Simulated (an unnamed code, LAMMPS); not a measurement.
# Relaxing glassy CaAl2SiO6 (130 atoms), part 2 of 2

Wanted: the relaxed structure of glassy CaAl2SiO6 (130 atoms) and its electronic structure.

unnamed code; Kohn-Sham DFT, revPBE, PAW (set soft_2), plane waves.

The cell: 26 Al, 13 Ca, 78 O and 13 Si. The quench rate of 10 K/ps is orders of magnitude faster than experiment. The network of bonds at the start is that of the classical potential that made the cell. Sampling is at Γ alone, for a cell whose shortest periodic width is 12 Å.

So far. Step 4 (Relaxation): The relaxation changed the energy by -88.4 meV/atom, and atoms moved by 0.21 Å r.m.s., 0.48 Å at most.

### 5. Distances and neighbours after relaxation

Bonds before and after, by the cutoffs listed below:

```tsv
pair	bonds before	bonds after	mean before (Å)	mean after (Å)	spread before (Å)	spread after (Å)
O-Al	108	109	1.787	1.812	0.094	0.066
O-Ca	83	80	2.574	2.493	0.211	0.185
O-Si	52	52	1.617	1.649	0.064	0.036
```

Density 2.90 g/cm³, 12.50 Å³ an atom.

Pair distribution functions g(r), in bins of 0.2 Å:

```tsv
r (Å)	total	O-O	O-Al	O-Ca	O-Si	Al-Al	Al-Ca
1.50	0.06	0.00	0.00	0.00	0.52	0.00	0.00
1.70	2.74	0.00	5.55	0.00	11.67	0.00	0.00
1.90	1.12	0.00	4.66	0.00	0.00	0.00	0.00
2.10	0.09	0.00	0.39	0.00	0.00	0.00	0.00
2.30	0.40	0.00	0.00	3.34	0.00	0.00	0.00
2.50	0.72	0.86	0.10	3.11	0.00	0.29	0.00
2.70	1.35	3.09	0.17	1.43	0.00	0.53	0.00
2.90	0.97	1.98	0.34	0.45	0.08	1.11	0.00
3.10	1.43	1.84	0.60	0.45	0.41	4.79	2.76
3.30	1.17	1.21	0.71	0.53	1.06	3.54	1.94
3.50	0.84	0.52	1.04	0.72	0.87	0.48	2.05
3.70	1.00	0.64	1.33	0.97	1.34	0.28	2.08
3.90	0.93	0.57	1.23	0.78	1.18	0.50	1.53
4.10	1.05	0.50	1.50	1.29	1.94	0.57	0.80
4.30	1.18	0.73	1.89	1.13	1.73	0.51	0.42
4.50	0.97	0.86	1.23	0.98	1.17	0.38	0.67
4.70	1.03	1.06	1.10	1.35	0.61	0.78	1.21
4.90	1.04	1.41	0.64	1.17	0.71	1.04	0.71
5.10	0.93	1.24	0.45	1.18	0.73	1.10	0.58
5.30	0.91	1.19	0.58	1.09	0.62	1.50	0.69
5.50	0.97	1.24	0.84	0.75	0.74	0.95	0.69
5.70	0.98	1.01	0.85	0.95	0.92	1.18	1.06
```

Bonds by pair of elements; cutoffs follow the first minimum of g(r), held within bounds set by covalent radii, and pairs that aren't listed don't count as bonded:

```tsv
pair A-B	cutoff (Å)	bonds	mean length (Å)	spread (Å)	shortest (Å)	B about A	A about B
O-Al	2.27	109	1.81	0.066	1.72	1.40	4.19
O-Ca	3.02	80	2.49	0.185	2.20	1.03	6.15
O-Si	2.12	52	1.65	0.036	1.58	0.667	4
```

How many atoms have how many bonded neighbours:

```tsv
element	mean	2	3	4	5	6	7	8
Al	4.19	0	0	21	5	0	0	0
Ca	6.15	0	0	0	3	7	1	2
O	3.09	10	51	17	0	0	0	0
Si	4	0	0	13	0	0	0	0
```

Bond angles (no mean is given where the spread exceeds 20°):

```tsv
angle	count	mean (°)	spread (°)
O-Ca-O	212	-	-
O-Al-O	176	108	16.3
Al-O-Ca	89	107	16.9
O-Si-O	78	109	5.4
Al-O-Al	57	120	16
```

Oxygen atoms by the number of network formers (Si, P, Ge, B, Al, As, Ga) bound to them:

```tsv
network formers bound to O	O atoms	per cent
0	0	0
1	11	14.1
2	51	65.4
3	16	20.5
```

Network units: each former by its oxygen neighbours and how many of them bridge to another former:

```tsv
former	O neighbours	bridging O	atoms
Si	4	2	2
Si	4	3	4
Si	4	4	7
Al	4	3	3
Al	4	4	18
Al	5	5	5
```

Bond length by coordination (bonds to H left out):

```tsv
element	coordination	atoms	mean bond length (Å)
Al	4	21	1.79
Al	5	5	1.87
Ca	5	3	2.40
Ca	6	7	2.49
Ca	7	1	2.52
Ca	8	2	2.57
O	2	10	1.69
O	3	51	1.97
O	4	17	2.18
```

Rings of the network by King's shortest-path rule, up to 12 atoms, one path for each pair of neighbours; H, halogens, alkali and alkaline-earth atoms are left out, and the last column divides by all other atoms, bonded or not:

```tsv
ring size (atoms)	rings	per network atom
4	3	0.026
6	14	0.12
8	23	0.197
10	27	0.231
12	21	0.179
```

For some of the pairs, g(r) has its first main peak near 2.7 Å (O-O), 1.8 Å (O-Al), 2.4 Å (O-Ca), 1.6 Å (O-Si), 3.1 Å (Al-Al) and 3.1 Å (Al-Ca). With the cutoffs above, 81 % of Al atoms have 4, 54 % of Ca atoms have 6, 65 % of O atoms have 3 and all Si atoms have 4 bonded neighbours. 65 % of the oxygens bridge two formers (Si and Al) and 14 % are non-bridging; 20 % join three. The commonest Al unit has 4 oxygens, 4 of them shared with other formers (18 of 26 atoms). Rings of 10 atoms are the most common (31 % of those counted); sizes run from 4 to 12, where the search stops.

### 6. Single point at the relaxed geometry

One more single point at the end of the walk gives the fuller output and checks the residual forces.

Input file input.yaml:

```yaml
crystal:
  lattice:
    - [11.7561, 0.0, 0.0]
    - [0.0, 11.7561, 0.0]
    - [0.0, 0.0, 11.7561]
  atoms:
    - { symbol: Al, position: [0.24363, 0.36069, 0.46155] }
    - { symbol: Al, position: [0.31242, 0.26686, 0.02942] }
    - { symbol: Al, position: [0.31469, 0.98153, 0.06063] }
    - { symbol: Al, position: [0.10697, 0.5979, 0.49526] }
    - { symbol: Al, position: [0.21954, 0.07829, 0.43122] }
    - { symbol: Al, position: [0.27507, 0.17883, 0.24653] }
    - { symbol: Al, position: [0.55829, 0.28374, 0.94281] }
    - { symbol: Al, position: [0.09761, 0.01474, 0.66844] }
    - { symbol: Al, position: [0.86522, 0.12165, 0.66395] }
    - { symbol: Al, position: [0.74544, 0.61907, 0.15895] }
    - { symbol: Al, position: [0.11318, 0.79399, 0.69061] }
    - { symbol: Al, position: [0.69438, 0.41165, 0.32298] }
    - { symbol: Al, position: [0.97389, 0.45052, 0.12769] }
    - { symbol: Al, position: [0.96674, 0.40644, 0.39652] }
    - { symbol: Al, position: [0.09604, 0.91543, 0.92048] }
    - { symbol: Al, position: [0.49983, 0.3815, 0.52792] }
    - { symbol: Al, position: [0.46942, 0.147, 0.4369] }
    - { symbol: Al, position: [0.473, 0.72808, 0.58273] }
    - { symbol: Al, position: [0.53781, 0.48361, 0.77624] }
    - { symbol: Al, position: [0.34536, 0.94726, 0.59203] }
    - { symbol: Al, position: [0.52576, 0.22639, 0.19459] }
    - { symbol: Al, position: [0.83726, 0.04184, 0.90531] }
    - { symbol: Al, position: [0.73266, 0.0809, 0.14833] }
    - { symbol: Al, position: [0.08419, 0.28809, 0.64003] }
    - { symbol: Al, position: [0.31224, 0.53875, 0.65433] }
    - { symbol: Al, position: [0.09377, 0.00212, 0.17739] }
    - { symbol: Ca, position: [0.92719, 0.58223, 0.76065] }
    - { symbol: Ca, position: [0.58494, 0.08788, 0.68498] }
    - { symbol: Ca, position: [0.96705, 0.9686, 0.41079] }
    - { symbol: Ca, position: [0.04205, 0.67954, 0.24693] }
    - { symbol: Ca, position: [0.56438, 0.99246, 0.9722] }
    - { symbol: Ca, position: [0.81851, 0.86394, 0.63839] }
    [... 92 atom lines left out ...]
    - { symbol: Si, position: [0.63152, 0.94704, 0.35863] }
    - { symbol: Si, position: [0.7648, 0.3766, 0.68933] }
    - { symbol: Si, position: [0.21783, 0.44202, 0.21206] }
    - { symbol: Si, position: [0.95102, 0.20478, 0.21822] }
    - { symbol: Si, position: [0.45206, 0.80822, 0.20276] }
    - { symbol: Si, position: [0.29897, 0.76249, 0.39664] }
kpoints:
  mp_grid: { grid: [1, 1, 1] }
hamiltonian:
  xc: revpbe
scf:
  occupations: { method: gaussian, width: 0.05 }
output:
  forces: true
  stress: true
  populations: true
  dos:
    method: { smearing: { sigma: 0.1 } }
    de: 0.1
    projected: { site_lists: { Al: [Al], Ca: [Ca], O: [O], Si: [Si] } }
  eigenvalues: true
  write_density: true
  write_potential: true
  volumetric_format: npy
  elf: true
```

Launch:

```
$ dft run input.yaml --threads 4 --pin off --max-ram 8192MiB --backend cpu --events-out ev --progress --plain --runs-dir out
```

Numbers of over 12 decimals in the logs are rounded to 6 here.

Log:

```text
[...]
Crystal: 130 atoms, lattice volume = 1624.762 Å³
Basis set: ecut = 420 eV, 31559 PW (Γ), exchange–correlation on 160×160×160 points (8 copies of the dense FFT grid, shifted against one another)
Bands: 494, of which v1, the nominal top of the filled ones, is band 364 counted from 1 (363 counted from 0)
Symmetry: 1 space group operations
[...]
k-points: 1
[...]
SCF iter   1: F=—  HF=-90520.629441 eV  |F-HF|=—  |Δ(HF+E_count)|=         —  Δρ=3.92e-3  dr2=2.95e-1  ethr=1.77e-3  ⟨swp⟩=7.0  Hψ=2353  notcnv=0  defer=99
[...]
SCF iter  10: F=-90520.603535 eV  HF=-90520.603534 eV  |F-HF|=3.28e-8  |Δ(HF+E_count)|=   2.29e-8  Δρ=1.67e-6  dr2=4.43e-8  ethr=1.37e-11  ⟨swp⟩=19.0  Hψ=4429  notcnv=0
SCF 1 converged in 10 iterations: F = -90520.603535 eV  dr2 = 4.43e-8
[...]
SCF converged after 10 iterations
Free energy (F): -90520.603535 eV
[...]
Internal energy: -90520.603535 eV  (E = F + TS)
E sigma→0 (E₀):  -90520.603535 eV
Fermi energy:    7.158588 eV
[...]
--- Forces (eV/Å), atoms counted from 1 ---
  atom   1  Al     0.00022632     0.00251663    -0.00124285
  atom   2  Al     0.00189993     0.00398955     0.00503821
  atom   3  Al    -0.00250476    -0.00154002     0.00179580
  atom   4  Al     0.00407180     0.00026751     0.00358476
  atom   5  Al    -0.00242107     0.00208942    -0.00136233
  atom   6  Al    -0.00256805     0.00205994     0.00089939
  atom   7  Al    -0.00518003     0.01338867     0.00496659
  atom   8  Al    -0.00545596    -0.00289450    -0.00030932
  atom   9  Al    -0.00126753     0.00208359     0.00495065
  atom  10  Al     0.00153434    -0.00233494    -0.00617128
  atom  11  Al     0.00119245     0.00101625     0.00910883
  atom  12  Al     0.00310380    -0.00244094     0.00098567
  atom  13  Al     0.00669282     0.00306343    -0.00243829
  atom  14  Al     0.00035153    -0.00007898     0.00150030
[...]
atom 129  Si    -0.00653748    -0.00742300     0.00134954
  atom 130  Si    -0.00432220    -0.00099028    -0.00327891
  max |Σ_I F_I| component: 8.63e-5 eV/Å
--- Stress (GPa, compression-positive) ---
        2.787436      -0.119727      -0.988796
       -0.119736       1.699875      -0.965764
       -0.988801      -0.965768       1.714826
  P = ⅓ Tr σ = 2.0674 GPa (20.674 kbar)
--- Band table (eV) ---
[...]
--- Löwdin populations: 130 sites ---
  site symbol       q [e]
     0     Al      1.7117
     1     Al      1.7270
     2     Al      1.6547
[...]
129     Si      2.3102
  spilling = 0.011637 (of n_electrons = 728.000000)
```

Elapsed: 76 s, on 4 threads of Arm Neoverse N1, shared host; peak memory 2.4 GiB; 4.9 min of CPU time.

Read from the output:

```
free energy                                      : -90520.6035 eV
free energy per atom                             : -696.3123 eV/atom
SCF cycles                                       : 10
pressure                                         : 2.067 GPa
r.m.s. force component                           : 0.00337 eV/Å
longest force                                    : 0.01519 eV/Å
Fermi energy                                     : 7.159 eV
gap (highest filled to lowest empty level) : 3.644 eV
spilling of the projection                       : 0.01164
```

Löwdin charges by element and coordination (they lack the spilled electrons, 0.065 e an atom on average):

```tsv
element	coordination	atoms	mean charge (e)	spread	least	most
Al	all	26	1.29	0.0335	1.21	1.35
Al	4	21	1.30	0.0346	1.21	1.35
Al	5	5	1.29	0.0268	1.26	1.34
Ca	all	13	1.80	0.0111	1.78	1.82
Ca	5	3	1.79	0.006	1.79	1.80
Ca	6	7	1.79	0.0073	1.78	1.81
Ca	7	1	1.81	0	1.81	1.81
Ca	8	2	1.82	0.0018	1.81	1.82
O	all	78	-0.901	0.0745	-1.12	-0.774
O	2	10	-0.821	0.0285	-0.886	-0.774
O	3	51	-0.904	0.0615	-1.05	-0.801
O	4	17	-0.941	0.0904	-1.12	-0.819
Si	all	13	1.67	0.0335	1.61	1.72
```

States in the cell by windows of 1 eV, zero at the Fermi level; the larger projections on atomic orbitals stand beside the total:

```tsv
from (eV)	to (eV)	total	O p	Al p	O s
-18	-17	12.2	0.1	1.2	9.9
-17	-12	0.0	0.0	0.0	0.0
-12	-11	0.3	0.2	0.0	0.0
-11	-10	5.9	3.9	0.1	0.3
-10	-9	9.4	6.5	0.2	0.6
-9	-8	24.6	17.9	0.9	0.9
-8	-7	38.9	29.7	2.0	1.0
-7	-6	52.1	41.3	3.8	1.4
-6	-5	76.9	64.7	4.9	1.8
-5	-4	88.9	80.4	3.3	1.1
-4	-3	102.2	96.0	1.7	0.7
-3	-2	63.8	60.8	0.8	0.3
-2	-1	5.1	4.9	0.1	0.0
-1	1	0.0	0.0	0.0	0.0
1	2	2.0	0.0	0.1	0.5
2	3	0.0	0.0	0.0	0.0
3	4	33.7	2.2	4.0	2.5
4	5	61.9	3.6	7.5	3.3
```

Between -26 and -18 eV lie 222 more states.

The levels nearest the highest filled one (over half full), pooled over k-points and spins:

```tsv
level less the highest filled one (eV)	occupation
-0.354	2
-0.324	2
-0.253	2
-0.206	2
-0.133	2
0	2
3.64	0
5.00	0
5.05	0
5.07	0
5.17	0
5.25	0
```

Valence density in the ab plane at fractional z = 0.397, with atoms of Al and Ca and O and Si within 0.2 Å of it. It is the smooth field of the valence electrons, not physical close to the nuclei.

Values in e/Å³, 13 rows by 16 columns, each cell a mean:
```
1.8 0.1 0.0 0.1 0.2 0.1 0.0 0.0 0.1 0.4 0.3 0.2 0.1 0.0 1.1 4.7
0.2 0.0 0.0 0.1 0.6 0.4 0.1 0.0 0.1 0.2 1.3 1.5 0.2 0.1 0.3 0.5
0.0 0.0 0.2 0.3 0.3 0.3 0.2 0.1 0.0 0.1 0.8 1.3 0.4 0.6 1.2 0.4
0.0 0.2 3.0 2.9 0.4 0.4 1.2 0.6 0.1 0.0 0.1 0.3 0.4 0.3 0.4 0.1
0.3 0.3 1.8 1.6 0.2 0.2 0.9 0.5 0.1 0.0 0.1 1.4 2.1 0.3 0.1 0.3
3.5 0.4 0.1 0.1 0.0 0.0 0.1 0.3 0.1 0.1 0.1 0.5 0.8 0.1 0.2 3.0
1.2 0.2 0.4 0.4 0.1 0.1 0.2 0.2 0.1 0.4 0.4 0.1 0.1 0.1 0.2 1.1
0.1 0.2 0.9 1.0 0.2 0.9 2.7 0.6 0.1 0.3 0.4 0.2 1.4 2.6 0.5 0.1
0.1 0.1 0.2 0.3 0.2 0.4 1.1 0.3 0.1 0.1 0.1 0.2 1.6 3.2 0.5 0.1
0.0 0.0 0.4 2.9 1.4 0.1 0.1 0.1 0.1 0.1 0.1 0.3 0.8 0.3 0.1 0.1
0.1 0.0 0.4 3.0 1.4 0.1 0.2 0.2 0.1 0.1 0.1 1.4 4.6 1.3 0.4 0.7
0.2 0.1 0.1 0.2 0.2 0.2 0.2 0.1 0.3 0.9 0.3 0.3 1.0 0.3 0.4 0.7
0.7 0.1 0.1 0.1 0.1 0.1 0.1 0.1 0.4 1.9 0.8 0.1 0.1 0.0 0.4 1.8
```
Columns run along a (11.8 Å), rows up along b (11.8 Å). Atoms in or near the plane, at fractional coordinates: Al at (0.97, 0.41), Ca at (0.97, 0.97), O at (0.18, 0.70), O at (0.82, 0.37), O at (0.99, 0.55), O at (0.22, 0.22), Si at (0.79, 0.75), Si at (0.30, 0.76).

ELF in the ab plane at fractional z = 0.397, with atoms of Al and Ca and O and Si within 0.2 Å of it. It is the smooth field of the valence electrons, not physical close to the nuclei.

Ten even steps from '0' (0.00) to '9' (0.86), each cell a mean:
```
971000001110000001465211100006999
961000024664100011211355210003899
310000147886300023225898731122234
000000136876300012115988862477642
200133222332211000015899952699986
101588874122555410002455412488885
002798798315899852000012432156541
101697688426899962000147997411000
641279985113677420000379999610146
996213421000111110000158999601699
598300000000002441011013665202797
985113421000101210156420000001699
752158873014764100488862124431257
011379995138999620267861489987200
011258984159989730012311697699400
111012321037998620011111698798400
110002566412343100134310247875100
000037999840000000134310233110000
200059857951023210011104999711454
730038999830134210100017999923899
830013566410111002554204999615899
410000000122221016898720243103666
200011100134431037989840000000123
840011111012220015899731100002799
```
Columns run along a (11.8 Å), rows up along b (11.8 Å). Atoms in or near the plane, at fractional coordinates: Al at (0.97, 0.41), Ca at (0.97, 0.97), O at (0.18, 0.70), O at (0.82, 0.37), O at (0.99, 0.55), O at (0.22, 0.22), Si at (0.79, 0.75), Si at (0.30, 0.76).

Mean Löwdin charges: Al +1.29, Ca +1.80, O -0.90, Si +1.67 e (they miss 1.2 % of the electrons, so they add up to more than the cell's charge).

A closer look about O93, which has 4 bonded neighbours where the commonest count for O is 3: 8 atoms, nearest first, numbered in the order of the input, with positions taken from that point.

```tsv
atom	x	y	z	distance (Å)	bonds	Löwdin charge (e)
O93	0.00	0.00	0.00	0.00	4	-0.94
Al18	-0.02	-1.70	-0.55	1.79	4	1.30
Al20	-1.52	0.88	-0.44	1.81	5	1.26
O77	-1.26	-2.33	0.59	2.71	3	-0.96
Ca33	-0.82	-1.07	2.41	2.76	6	1.79
O79	-1.31	2.31	0.95	2.82	4	-0.87
O40	-2.19	0.05	-1.91	2.91	2	-0.82
Ca28	1.29	2.53	0.65	2.91	6	1.79
```

The column of bonds counts only the pairs O-Al within 2.27 Å, O-Ca within 3.02 Å, O-Si within 2.12 Å; other neighbours, such as metal atoms beside each other in a compound, aren't counted, and periodic images can show an atom twice.

### 7. What came out

- energy change in the relaxation: -88.4 meV/atom
- r.m.s. displacement: 0.207 Å
- largest displacement: 0.482 Å
- free energy per atom: -696.3123 eV/atom
- pressure: 2.067 GPa
- r.m.s. force component: 0.00337 eV/Å
- gap (highest filled to lowest empty level): 3.644 eV
- wall time of the 3 DFT runs: 12 min

Relaxation lowers the energy by 88.4 meV/atom and moves atoms by 0.21 Å r.m.s.; the r.m.s. force component goes from 1.3 to 0.0034 eV/Å, the pressure goes from 8.1 to 2.1 GPa, and the gap from 3.55 to 3.64 eV. By the final cutoffs 6 of 243 bonded pairs parted and 4 joined. First to last step the energy falls by 11.492 eV; the largest move, 0.48 Å, is that of O108. The O-Ca bonds change most in mean length: from 2.574 Å (spread 0.211) to 2.493 Å (spread 0.185), and their number from 83 to 80. With the cutoffs above, 81 % of Al atoms have 4, 54 % of Ca atoms have 6, 65 % of O atoms have 3 and all Si atoms have 4 bonded neighbours. 65 % of the oxygens bridge two formers (Si and Al) and 14 % are non-bridging; 20 % join three. Between filled and empty levels lie 3.64 eV (at Γ alone); a semilocal functional tends to put such gaps too low. In a disordered cell it changes from sample to sample, and tail or defect levels can set it.

**Limits.** The network of bonds at the start is that of the classical potential that made the cell; in DFT 6 of its 243 bonded pairs passed out of the cutoffs and 4 came within them. The pressure of 2.1 GPa says that the cell would expand at this level of theory.

Calculation beside experiment:

```tsv
quantity	measured	this cell	difference	method of the measurement
nearest Si–O distance	1.6 Å	1.65 Å	+3.1 %	high-energy XRD, Gaussian fit to PDF
nearest Al–O distance	1.75 Å	1.8 Å	+2.9 %	high-energy XRD, Gaussian fit to PDF
number of O about Al	3.95	4.19	+6.1 %	high-energy XRD, Gaussian fit to PDF
nearest Ca–O distance	2.34 Å	2.38 Å	+1.7 %	high-energy XRD, Gaussian fit to PDF
number of O about Ca	5.3	6.15	+16.1 %	high-energy XRD, Gaussian fit to PDF
```

The cell differs from the measured distances by up to 3.1 % and neighbour counts by up to 16.1 %. Distances of this cell are positions of the first main peak of g(r), or bond means where the peak is narrow; means over all bonds within a cutoff lie farther out for broad shells. The network comes from the model that made the cell; in DFT 6 of its 243 bonded pairs passed out of the cutoffs and 4 came within them. Our coordination numbers hang on a cutoff, and experiments count neighbours in their own ways.

[Logs are printed without paths, hosts, clocks, repeated set-up lines and the standing remarks that a program may print on its own settings, such as how far it seeks lower states.]

[Hosts, paths, dates, database ids (printed as entryN), source tags and the programs' standing remarks are cut or masked in the printed files.]
